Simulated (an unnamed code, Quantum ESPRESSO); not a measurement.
**CdS (Hawleyite): from the cell to the phonon bands**

How does CdS (Hawleyite) vibrate, and is this structure a minimum?

Calculated with Quantum ESPRESSO 7.5; DFT LDA, scalar-relativistic, plane waves, GBRV ultrasoft pseudopotentials.

## (1) The starting structure

Symmetry: F-43m, No. 216, cubic system. The conventional cell has a = 5.833 Å, b = 5.833 Å, c = 5.833 Å, α = 90.00°, β = 90.00°, γ = 90.00°. Nearest to Cd lie 4 S at 2.53 Å. Nearest to S lie 4 Cd at 2.53 Å. Farther neighbours and most contacts between anions are not listed.

## (2) A first look

Before anything dear is run, a loose run with smearing shows whether this is a metal and how far the cell is from rest.

Input file probe.in:

```
&control
   calculation = 'scf'
   prefix = 'x'
   outdir = './tmp'
   pseudo_dir = './pseudo'
   tprnfor = .true.
   tstress = .true.
   verbosity = 'high'
/
&system
   ibrav = 2
   celldm(1) = 11.02277248
   nat = 2
   ntyp = 2
   ecutwfc = 40.0
   ecutrho = 240.0
   occupations = 'smearing'
   smearing = 'gaussian'
   degauss = 0.01
/
&electrons
   conv_thr = 1.0d-07
   mixing_beta = 0.7
   electron_maxstep = 100
/
ATOMIC_SPECIES
 Cd    112.4140  Cd.upf
 S      32.0600  S.upf
ATOMIC_POSITIONS crystal
 Cd     0.000000000   0.000000000   0.000000000
 S      0.250000000   0.250000000   0.250000000
K_POINTS automatic
 6 6 6 0 0 0
```

The run is started by

```console
> OMP_NUM_THREADS=1 mpirun -n 4 pw.x -nk 4 -in probe.in > probe.out
```

Log:

```text
[banners, grids, parts of the stress and lines that vanish by symmetry left out]
Program PWSCF v.7.5
     bravais-lattice index     =            2
     lattice parameter (alat)  =      11.0228  a.u.
[...]
kinetic-energy cutoff     =      40.0000  Ry
     charge density cutoff     =     240.0000  Ry
     scf convergence threshold =      1.0E-07
[...]
Exchange-correlation=  SLA  PZ   NOGX NOGC
                           (   1   1   0   0   0   0   0)
[...]
24 Sym. Ops. (no inversion) found
[...]
(     0          1          0      )
                  (     0          0          1      )
[...]
(  0.0000000  1.0000000  0.0000000 )
                  (  0.0000000  0.0000000  1.0000000 )
[...]
(     1          0         -1      )
                  (     0          0         -1      )
[...]
(  0.0000000  1.0000000  0.0000000 )
[...]
(    -1          0          1      )
                  (    -1          0          0      )
[...]
(  0.0000000  0.0000000  1.0000000 )
                  (  0.0000000 -1.0000000  0.0000000 )
[...]
number of k points=    16  Gaussian smearing, width (Ry)=  0.0100
[...]
End of self-consistent calculation
[...]
the Fermi energy is     5.7776 ev
!    total energy              =    -138.69665727 Ry
[...]
convergence has been achieved in   7 iterations
[...]
atom    1 type  1   force =     0.00000000   -0.00000000   -0.00000000
     atom    2 type  2   force =    -0.00000000    0.00000000    0.00000000
[...]
Total force =     0.000000     Total SCF correction =     0.000000
[...]
total   stress  (Ry/bohr**3)                   (kbar)     P=      -23.72
[...]
XML data file, charge density, pseudopotentials, collected wavefunctions

   JOB DONE.
```

Wall time 3.7 s (4 MPI ranks of Intel Xeon 6975P-C (Granite Rapids), shared host); 14 s of CPU time.

Numbers from this step:

| Quantity | Value |
| --- | --- |
| volume per atom | 24.81 Å³ |
| pressure | -2.372 GPa |
| gap on the k-mesh | 0.8287 eV |

A gap of 0.83 eV opens on this mesh, so the crystal is taken as an insulator; the start stands at -2.4 GPa.

## (3) Relaxation

The relaxation runs at a cutoff a fifth above that of the response, since stress converges more slowly with the basis than frequencies do. Forces and stress are brought to rest with tight thresholds.

Input file relax.in:

```
&control
   calculation = 'vc-relax'
   prefix = 'x'
   outdir = './tmp'
   pseudo_dir = './pseudo'
   tprnfor = .true.
   tstress = .true.
   forc_conv_thr = 2.0d-05
   etot_conv_thr = 1.0d-07
   nstep = 40
/
&system
   ibrav = 2
   celldm(1) = 11.02277248
   nat = 2
   ntyp = 2
   ecutwfc = 48
   ecutrho = 288.0
   occupations = 'fixed'
   nbnd = 11
/
&electrons
   conv_thr = 1.0d-11
   mixing_beta = 0.7
   electron_maxstep = 100
/
&ions
/
&cell
   press_conv_thr = 0.2
/
ATOMIC_SPECIES
 Cd    112.4140  Cd.upf
 S      32.0600  S.upf
ATOMIC_POSITIONS crystal
 Cd     0.000000000   0.000000000   0.000000000
 S      0.250000000   0.250000000   0.250000000
K_POINTS automatic
 8 8 8 0 0 0
```

The run is started by

```console
> OMP_NUM_THREADS=1 mpirun -n 4 pw.x -nk 4 -in relax.in > relax.out
```

Log:

```text
[banners, grids, parts of the stress and lines that vanish by symmetry left out]
[banner, memory and clock lines left out]
Program PWSCF v.7.5

[...]
kinetic-energy cutoff     =      48.0000  Ry
     charge density cutoff     =     288.0000  Ry
     scf convergence threshold =      1.0E-11
[...]
energy convergence thresh.=      1.0E-07
     force convergence thresh. =      2.0E-05
     press convergence thresh. =      2.0E-01
     Exchange-correlation=  SLA  PZ   NOGX NOGC
                           (   1   1   0   0   0   0   0)
[...]
24 Sym. Ops. (no inversion) found
[...]
number of k points=    29
[...]
End of self-consistent calculation
[...]
highest occupied, lowest unoccupied level (ev):     5.3484    6.1792
!    total energy              =    -138.69735052 Ry
[...]
convergence has been achieved in  11 iterations
[...]
atom    1 type  1   force =     0.00000000    0.00000000    0.00000000
     atom    2 type  2   force =     0.00000000    0.00000000    0.00000000
     Total force =     0.000000     Total SCF correction =     0.000000
[...]
total   stress  (Ry/bohr**3)                   (kbar)     P=      -23.23
[...]
number of bfgs steps    =   0
[...]
CELL_PARAMETERS (alat= 11.02277248)
[...]
ATOMIC_POSITIONS (crystal)
Cd               0.0000000000        0.0000000000        0.0000000000
S                0.2500000000        0.2500000000        0.2500000000
[...]
New effective cutoffs (rho, wfc):  289.51   48.37
[...]
End of self-consistent calculation
[...]
highest occupied, lowest unoccupied level (ev):     5.5034    6.3587
!    total energy              =    -138.69788513 Ry
[...]
convergence has been achieved in   7 iterations
[...]
atom    1 type  1   force =     0.00000000    0.00000000    0.00000000
     atom    2 type  2   force =     0.00000000    0.00000000    0.00000000
     Total force =     0.000000     Total SCF correction =     0.000000
[...]
total   stress  (Ry/bohr**3)                   (kbar)     P=      -16.52
[...]
number of bfgs steps    =   1
[...]
CELL_PARAMETERS (alat= 11.02277248)
[...]
ATOMIC_POSITIONS (crystal)
Cd               0.0000000000        0.0000000000        0.0000000000
S                0.2500000000        0.2500000000        0.2500000000
[...]
New effective cutoffs (rho, wfc):  292.98   48.95
[...]
End of self-consistent calculation
[...]
highest occupied, lowest unoccupied level (ev):     5.7416    6.6332
!    total energy              =    -138.69832413 Ry
[...]
convergence has been achieved in  10 iterations
[...]
atom    1 type  1   force =     0.00000000   -0.00000000    0.00000000
     atom    2 type  2   force =     0.00000000    0.00000000   -0.00000000
     Total force =     0.000000     Total SCF correction =     0.000000
[...]
total   stress  (Ry/bohr**3)                   (kbar)     P=       -5.65
[...]
number of bfgs steps    =   2
[...]
CELL_PARAMETERS (alat= 11.02277248)
[...]
ATOMIC_POSITIONS (crystal)
[...]
New effective cutoffs (rho, wfc):  294.78   49.25
[...]
End of self-consistent calculation
[...]
highest occupied, lowest unoccupied level (ev):     5.8659    6.7758
!    total energy              =    -138.69837874 Ry
[...]
convergence has been achieved in  10 iterations
[...]
atom    1 type  1   force =     0.00000000    0.00000000    0.00000000
     atom    2 type  2   force =    -0.00000000   -0.00000000   -0.00000000
     Total force =     0.000000     Total SCF correction =     0.000000
[...]
total   stress  (Ry/bohr**3)                   (kbar)     P=        0.29
[...]
number of bfgs steps    =   3
[...]
CELL_PARAMETERS (alat= 11.02277248)
[...]
ATOMIC_POSITIONS (crystal)
[...]
New effective cutoffs (rho, wfc):  294.69   49.23
[...]
End of self-consistent calculation
[...]
highest occupied, lowest unoccupied level (ev):     5.8599    6.7689
!    total energy              =    -138.69837888 Ry
[...]
convergence has been achieved in   6 iterations
[...]
atom    1 type  1   force =    -0.00000000    0.00000000   -0.00000000
     atom    2 type  2   force =     0.00000000   -0.00000000    0.00000000
     Total force =     0.000000     Total SCF correction =     0.000000
[...]
total   stress  (Ry/bohr**3)                   (kbar)     P=       -0.01
[...]
number of bfgs steps    =   4
[...]
small trust_radius: resetting bfgs history
[...]
CELL_PARAMETERS (alat= 11.02277248)
[...]
ATOMIC_POSITIONS (crystal)
[...]
New effective cutoffs (rho, wfc):  294.70   49.23
[...]
End of self-consistent calculation
[...]
highest occupied, lowest unoccupied level (ev):     5.8599    6.7690
!    total energy              =    -138.69837888 Ry
[...]
convergence has been achieved in   2 iterations
[...]
atom    1 type  1   force =    -0.00000000   -0.00000000   -0.00000000
     atom    2 type  2   force =     0.00000000    0.00000000    0.00000000
     Total force =     0.000000     Total SCF correction =     0.000000
[...]
total   stress  (Ry/bohr**3)                   (kbar)     P=       -0.00
[...]
bfgs converged in   6 scf cycles and   5 bfgs steps
[...]
End of BFGS Geometry Optimization
     Final enthalpy           =    -138.6983788795 Ry
     File ./tmp/x.bfgs deleted, as requested
[...]
CELL_PARAMETERS (alat= 11.02277248)
[...]
ATOMIC_POSITIONS (crystal)
Cd               0.0000000000        0.0000000000       -0.0000000000
S                0.2500000000        0.2500000000        0.2500000000
[...]
Final scf calculation at the relaxed structure.
[...]
kinetic-energy cutoff     =      48.0000  Ry
     charge density cutoff     =     288.0000  Ry
     scf convergence threshold =      1.0E-13
[...]
press convergence thresh. =      2.0E-01
     Exchange-correlation=  SLA  PZ   NOGX NOGC
                           (   1   1   0   0   0   0   0)
[...]
24 Sym. Ops. (no inversion) found
[...]
number of k points=    29
[...]
c_bands:  1 eigenvalues not converged
     c_bands:  1 eigenvalues not converged
     c_bands:  1 eigenvalues not converged
[...]
c_bands:  3 eigenvalues not converged
[...]
End of self-consistent calculation
[...]
highest occupied, lowest unoccupied level (ev):     5.8600    6.7689
!    total energy              =    -138.69815092 Ry
[...]
convergence has been achieved in  15 iterations
[...]
atom    1 type  1   force =     0.00000000    0.00000000    0.00000000
     atom    2 type  2   force =    -0.00000000    0.00000000    0.00000000
     Total force =     0.000000     Total SCF correction =     0.000000
[...]
total   stress  (Ry/bohr**3)                   (kbar)     P=        1.16
[...]
XML data file, charge density, pseudopotentials, collected wavefunctions
```

Elapsed: 35 s, on 4 MPI ranks.

The steps of the relaxation:

```tsv
step	energy less that of the first step (eV)	largest force (eV/Å)	pressure (GPa)	volume (Å³)
1	0.0000	0.0000	-2.32	49.62
2	-0.0073	0.0000	-1.65	49.03
3	-0.0132	0.0000	-0.57	48.16
4	-0.0140	0.0000	0.03	47.72
5	-0.0140	0.0000	0.00	47.74
6	-0.0140	0.0000	0.00	47.74
7	-0.0109	0.0000	0.12	47.74
```

```tsv
conventional cell, symmetrised	before	after	change
a (Å)	5.833	5.759	-1.3 %
b (Å)	5.833	5.759	-1.3 %
c (Å)	5.833	5.759	-1.3 %
volume (Å³/atom)	24.81	23.87	-3.8 %
```

The relaxed structure:

```
Cd S
1.0
    -2.87932    0.00000    2.87932
     0.00000    2.87932    2.87932
    -2.87932    2.87932    0.00000
Cd S
1 1
Direct
  0.00000 0.00000 0.00000
  0.25000 0.25000 0.25000
```

The last row of the table of steps is pw.x's closing run on a basis chosen anew for the final cell, so its energy can jump.

Numbers from this step:

- volume per atom: 23.87 Å³
- pressure: 0.1160 GPa
- gap on the k-mesh: 0.9089 eV

The volume changes by -3.8 % from the cell with which this run began.

## (4) Relaxation

A variable-cell run keeps the plane waves of its start, so its end shows a stress on a fresh basis; a second run from that cell removes it.

Changes to relax.in since step 3:

```diff
@@ -13,3 +13,3 @@
    ibrav = 2
-   celldm(1) = 11.02277248
+   celldm(1) = 10.8822706
    nat = 2
```

Log:

```text
[banners, grids, parts of the stress and lines that vanish by symmetry left out]
[banner, memory and clock lines left out]
Program PWSCF v.7.5

[...]
kinetic-energy cutoff     =      48.0000  Ry
     charge density cutoff     =     288.0000  Ry
     scf convergence threshold =      1.0E-11
[...]
energy convergence thresh.=      1.0E-07
     force convergence thresh. =      2.0E-05
     press convergence thresh. =      2.0E-01
     Exchange-correlation=  SLA  PZ   NOGX NOGC
                           (   1   1   0   0   0   0   0)
[...]
24 Sym. Ops. (no inversion) found
[...]
number of k points=    29
[...]
c_bands:  1 eigenvalues not converged
[...]
End of self-consistent calculation
[...]
highest occupied, lowest unoccupied level (ev):     5.8600    6.7689
!    total energy              =    -138.69815092 Ry
[...]
convergence has been achieved in  11 iterations
[...]
atom    1 type  1   force =    -0.00000000    0.00000000    0.00000000
     atom    2 type  2   force =     0.00000000   -0.00000000   -0.00000000
     Total force =     0.000000     Total SCF correction =     0.000000
[...]
total   stress  (Ry/bohr**3)                   (kbar)     P=        1.16
[...]
number of bfgs steps    =   0
[...]
CELL_PARAMETERS (alat= 10.88227060)
[...]
ATOMIC_POSITIONS (crystal)
Cd               0.0000000000        0.0000000000        0.0000000000
S                0.2500000000        0.2500000000        0.2500000000
[...]
New effective cutoffs (rho, wfc):  286.25   47.96
[...]
End of self-consistent calculation
[...]
highest occupied, lowest unoccupied level (ev):     5.8519    6.7597
!    total energy              =    -138.69815217 Ry
[...]
convergence has been achieved in   4 iterations
[...]
atom    1 type  1   force =     0.00000000    0.00000000    0.00000000
     atom    2 type  2   force =     0.00000000   -0.00000000   -0.00000000
     Total force =     0.000000     Total SCF correction =     0.000000
[...]
total   stress  (Ry/bohr**3)                   (kbar)     P=        0.78
[...]
number of bfgs steps    =   1
[...]
CELL_PARAMETERS (alat= 10.88227060)
[...]
ATOMIC_POSITIONS (crystal)
Cd               0.0000000000        0.0000000000        0.0000000000
S                0.2500000000        0.2500000000        0.2500000000
[...]
New effective cutoffs (rho, wfc):  286.12   47.94
[...]
End of self-consistent calculation
[...]
highest occupied, lowest unoccupied level (ev):     5.8430    6.7495
!    total energy              =    -138.69815295 Ry
[...]
convergence has been achieved in   7 iterations
[...]
atom    1 type  1   force =    -0.00000000    0.00000000   -0.00000000
     atom    2 type  2   force =     0.00000000    0.00000000    0.00000000
     Total force =     0.000000     Total SCF correction =     0.000000
[...]
total   stress  (Ry/bohr**3)                   (kbar)     P=        0.33
[...]
number of bfgs steps    =   2
[...]
CELL_PARAMETERS (alat= 10.88227060)
[...]
ATOMIC_POSITIONS (crystal)
[...]
New effective cutoffs (rho, wfc):  286.03   47.92
[...]
End of self-consistent calculation
[...]
highest occupied, lowest unoccupied level (ev):     5.8365    6.7420
!    total energy              =    -138.69815313 Ry
[...]
convergence has been achieved in   7 iterations
[...]
atom    1 type  1   force =     0.00000000    0.00000000    0.00000000
     atom    2 type  2   force =     0.00000000   -0.00000000    0.00000000
     Total force =     0.000000     Total SCF correction =     0.000000
[...]
total   stress  (Ry/bohr**3)                   (kbar)     P=        0.01
[...]
number of bfgs steps    =   3
[...]
small trust_radius: resetting bfgs history
[...]
CELL_PARAMETERS (alat= 10.88227060)
[...]
ATOMIC_POSITIONS (crystal)
[...]
New effective cutoffs (rho, wfc):  286.03   47.92
[...]
End of self-consistent calculation
[...]
highest occupied, lowest unoccupied level (ev):     5.8364    6.7419
!    total energy              =    -138.69815313 Ry
[...]
convergence has been achieved in   3 iterations
[...]
atom    1 type  1   force =    -0.00000000   -0.00000000    0.00000000
     atom    2 type  2   force =     0.00000000    0.00000000   -0.00000000
     Total force =     0.000000     Total SCF correction =     0.000000
[...]
total   stress  (Ry/bohr**3)                   (kbar)     P=        0.01
[...]
bfgs converged in   5 scf cycles and   4 bfgs steps
[...]
End of BFGS Geometry Optimization
     Final enthalpy           =    -138.6981531328 Ry
     File ./tmp/x.bfgs deleted, as requested
[...]
CELL_PARAMETERS (alat= 10.88227060)
[...]
ATOMIC_POSITIONS (crystal)
Cd               0.0000000000       -0.0000000000        0.0000000000
S                0.2500000000        0.2500000000        0.2500000000
[...]
Final scf calculation at the relaxed structure.
[...]
kinetic-energy cutoff     =      48.0000  Ry
     charge density cutoff     =     288.0000  Ry
     scf convergence threshold =      1.0E-13
[...]
press convergence thresh. =      2.0E-01
     Exchange-correlation=  SLA  PZ   NOGX NOGC
                           (   1   1   0   0   0   0   0)
[...]
24 Sym. Ops. (no inversion) found
[...]
number of k points=    29
[...]
c_bands:  1 eigenvalues not converged
     c_bands:  1 eigenvalues not converged
[...]
c_bands:  2 eigenvalues not converged
[...]
End of self-consistent calculation
[...]
highest occupied, lowest unoccupied level (ev):     5.8363    6.7419
!    total energy              =    -138.69816048 Ry
[...]
convergence has been achieved in  16 iterations
[...]
atom    1 type  1   force =     0.00000000   -0.00000000    0.00000000
     atom    2 type  2   force =     0.00000000   -0.00000000    0.00000000
     Total force =     0.000000     Total SCF correction =     0.000000
[...]
total   stress  (Ry/bohr**3)                   (kbar)     P=       -0.03
[...]
XML data file, charge density, pseudopotentials, collected wavefunctions
```

Elapsed: 29 s, on 4 MPI ranks; 1.9 min of CPU time.

Little changed from the start: no atom moved by 0.005 Å and no cell edge by 0.1 %.

The last row of the table of steps is pw.x's closing run on a basis chosen anew for the final cell, so its energy can jump.

This step gave:

```yaml
volume_per_atom: 23.91 Å³
pressure: -0.003000 GPa
gap_on_the_k_mesh: 0.9056 eV
```

## (5) Self-consistent run for the response

The response is built on this ground state, so it is converged far tighter than an energy would need. With a gap, occupations are fixed, which also allows the response to an electric field.

Input file scf.in:

```
&control
   calculation = 'scf'
   prefix = 'x'
   outdir = './tmp'
   pseudo_dir = './pseudo'
   tprnfor = .true.
   tstress = .true.
/
&system
   ibrav = 2
   celldm(1) = 10.88856423
   nat = 2
   ntyp = 2
   ecutwfc = 40.0
   ecutrho = 240.0
   occupations = 'fixed'
   nbnd = 11
/
&electrons
   conv_thr = 1.0d-12
   mixing_beta = 0.7
   electron_maxstep = 100
/
ATOMIC_SPECIES
 Cd    112.4140  Cd.upf
 S      32.0600  S.upf
ATOMIC_POSITIONS crystal
 Cd     0.000000000   0.000000000   0.000000000
 S      0.250000000   0.250000000   0.250000000
K_POINTS automatic
 8 8 8 0 0 0
```

The run is started by

```console
> OMP_NUM_THREADS=1 mpirun -n 4 pw.x -nk 4 -in scf.in > scf.out
```

Log:

```text
[banners, grids, parts of the stress and lines that vanish by symmetry left out]
[banner, memory and clock lines left out]
Program PWSCF v.7.5

[...]
kinetic-energy cutoff     =      40.0000  Ry
     charge density cutoff     =     240.0000  Ry
     scf convergence threshold =      1.0E-12
[...]
Exchange-correlation=  SLA  PZ   NOGX NOGC
                           (   1   1   0   0   0   0   0)
[...]
24 Sym. Ops. (no inversion) found
[...]
number of k points=    29
[...]
c_bands:  1 eigenvalues not converged
[...]
End of self-consistent calculation
[...]
highest occupied, lowest unoccupied level (ev):     5.8365    6.7419
!    total energy              =    -138.69767418 Ry
[...]
convergence has been achieved in  13 iterations
[...]
atom    1 type  1   force =     0.00000000    0.00000000    0.00000000
     atom    2 type  2   force =     0.00000000    0.00000000    0.00000000
     Total force =     0.000000     Total SCF correction =     0.000000
[...]
total   stress  (Ry/bohr**3)                   (kbar)     P=       -0.21
[...]
XML data file, charge density, pseudopotentials, collected wavefunctions
```

It took 6 s on 4 MPI ranks.

Numbers from this step:

```yaml
pressure: -0.021 GPa
gap_on_the_k_mesh: 0.9054 eV
```

The cell stands at -0.021 GPa, close enough for phonons.

(Continued in part 2 of 4.)

[Host names and launcher messages were left out of these logs when they were recorded.]

[Logs are printed without paths, hosts, clocks, repeated set-up lines and the standing remarks that a program may print on its own settings, such as how far it seeks lower states.]

[Hosts, paths, dates, database ids (printed as entryN), source tags and the programs' standing remarks are cut or masked in the printed files.]
